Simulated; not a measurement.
# SrHfO3 (model cell, started as cubic perovskite with Hf in the octahedra), mode at q = (0.25, -0.5, -0.5) of 169.7i cm⁻¹, pattern of space group no. 140: energy from the parent against largest atomic shift, fitted and tested on a withheld row

System: SrHfO3 (model cell, started as cubic perovskite with Hf in the octahedra), mode at q = (0.25, -0.5, -0.5) of 169.7i cm⁻¹, pattern of space group no. 140, 4 Sr, 4 Hf and 12 O in the cell. Cell as run: a = 5.807, b = 5.807, c = 9.182 Å, angles 71.6, 71.6, 90.0°, 20 atoms. From the study “SrHfO3 (model cell, started as cubic perovskite with Hf in the octahedra): following an unstable mode”.

Method: DFT PBEsol, scalar-relativistic, plane waves, PAW; PAW set soft_1. Settings shared by all rows: cutoff 420 eV. Each path keeps the symmetry of its pattern, so a lower phase may lie along a pattern not tried. Spin-orbit coupling is left out, which can matter for the heavy elements here. The starting cell was built on a prototype and not taken from a measurement, so the phase need not exist.

Results; the value marked ? is withheld:

```csv
largest atomic shift (Å),energy from the parent (meV/atom)
0,0.00
0.04,-0.54
0.08,-2.12
0.14,-6.22
0.22,-13.84
0.32,-23.59
0.45,?
0.6,-0.55
```

Fit the rows given and predict the energy from the parent at largest atomic shift = 0.45 Å.

**Law.** Measured from the parent, where it is zero, the energy is expanded in even powers of the amplitude, as for a mode whose two signs are alike. In symbols, E = c2 u² + c4 u⁴ + c6 u⁶, with energy from the parent in meV/atom.

**Fit.** Least squares on 6 rows gives c2 = -338.299, c4 = 1101.26 and c6 = -460.506.

| largest atomic shift (Å) | computed | fit | computed − fit |
| --- | --- | --- | --- |
| 0.04 | -0.54 | -0.538 | -0.002 |
| 0.08 | -2.12 | -2.120 | 0.000 |
| 0.14 | -6.22 | -6.211 | -0.009 |
| 0.22 | -13.84 | -13.846 | 0.006 |
| 0.32 | -23.59 | -23.589 | -0.001 |
| 0.6 | -0.55 | -0.550 | 0.000 |

The quadratic term is negative, so the parent is unstable along this mode; the fit's minimum lies at u = 0.415 Å, 28 meV/atom down.

**Prediction.** At largest atomic shift = 0.45 Å the law predicts -27.171 meV/atom. The computed value is -27.42 meV/atom, 0.249 below the prediction (0.9 % of it). The row lies between fitted rows, so this is an interpolation. The miss is 55 times the rms residual of the fit, 0.004.

Measured cost of this study's runs, whether or not they are used above (PBEsol, SrHfO3, cutoff 420 eV), all on 4 threads of Arm Neoverse V1, shared host:

| run | atoms | k-mesh | q-mesh | runs | wall time |
| --- | --- | --- | --- | --- | --- |
| SCF | 5 | 4×4×4 | – | 1 | 0.89 s |
| cell relaxation | 5 | 6×6×6 | – | 1 | 7.2 s |
| cell relaxation | 5 | 8×8×8 | – | 1 | 3.8 s |
| DFPT phonons | 5 | 8×8×8 | – | 1 | 90 s |
| DFPT phonons | 5 | 8×8×8 | 4×4×4 | 1 | 18 min |
| SCF | 10 | 6×6×6 | – | 24 | 3.6 to 12 s each |
| cell relaxation | 10 | 6×6×6 | – | 6 | 13 to 85 s each |
| DFPT phonons | 10 | 6×6×6 | – | 3 | 7.8 to 14 min each |
| SCF | 20 | 4×4×4 | – | 8 | 9.6 to 12 s each |

[Logs are printed without paths, hosts, clocks, repeated set-up lines and the standing remarks that a program may print on its own settings, such as how far it seeks lower states.]

[Hosts, paths, dates, database ids (printed as entryN), source tags and the programs' standing remarks are cut or masked in the printed files.]
